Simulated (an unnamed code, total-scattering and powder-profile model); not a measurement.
# SiPb₂C: what the settings do to G(r)

Space group P6_3/mmc (no. 194), a = 3.6638 Å, c = 14.1770 Å.

```
site  atom    x    y       z
  4f    Pb  2/3  1/3  0.9011
  2d    Si  1/3  2/3     3/4
  2a     C    0    0       0
```

A made-up structure: cell and coordinates come from a r2SCAN relaxation of a made-up starting structure.

G(r) = 4πr[ρ(r) − ρ₀] is calculated in real space: each pair gives a Gaussian of variance (Ui + Uj)(1 − δ₂/r² + Qbroad²r²) and weight bi bj/⟨b⟩², damped by exp(−(Qdamp r)²/2) and cut at Qmax. Base settings: X-ray weights (bi = Z), Uiso Pb 0.0045, Si 0.0067, C 0.0081 Å², Qmax 22 Å⁻¹, Qdamp 0.03 Å⁻¹, Qbroad 0.017 Å⁻¹, δ₂ 1 Å², r up to 10.0 Å.

Maxima of clear prominence from the shortest distance on (24 at most), r in Å (G in Å⁻²): 2.52 (-0.5), 3.01 (0.4), 3.62 (11.0), 4.31 (-0.8), 5.06 (0.9), 5.64 (3.9), 6.29 (8.4), 7.36 (5.3), 8.15 (3.5), 9.00 (4.5), 9.68 (6.2).

Change: the Pb site 1 moved by 0.1271 Å.

Maxima: 2.93 (0.3), 3.68 (13.6), 4.04 (-0.4), 4.63 (-1.3), 5.44 (4.1), 5.92 (-0.8), 6.35 (9.6), 7.40 (7.2), 8.26 (7.2), 9.01 (6.2), 9.71 (6.7). Against the base, the maximum at 2.52 Å is no longer clear, the r.m.s. of G beyond 7.0 Å goes from 2.85 to 3.90 and the largest change of G is +6.9 Å⁻², at 5.4 Å. Distances to the moved atoms change, so their peaks shift or split.

Cost of the run (unnamed code, cell relaxation, r2SCAN, SiPb2C, 8 atoms, k-mesh 9×9×2, cutoff 500 eV): 63 s of wall time on 4 threads of Arm Neoverse N1, shared host.

[Logs are printed without paths, hosts, clocks, repeated set-up lines and the standing remarks that a program may print on its own settings, such as how far it seeks lower states.]

[A formula made up here can match a known compound.]
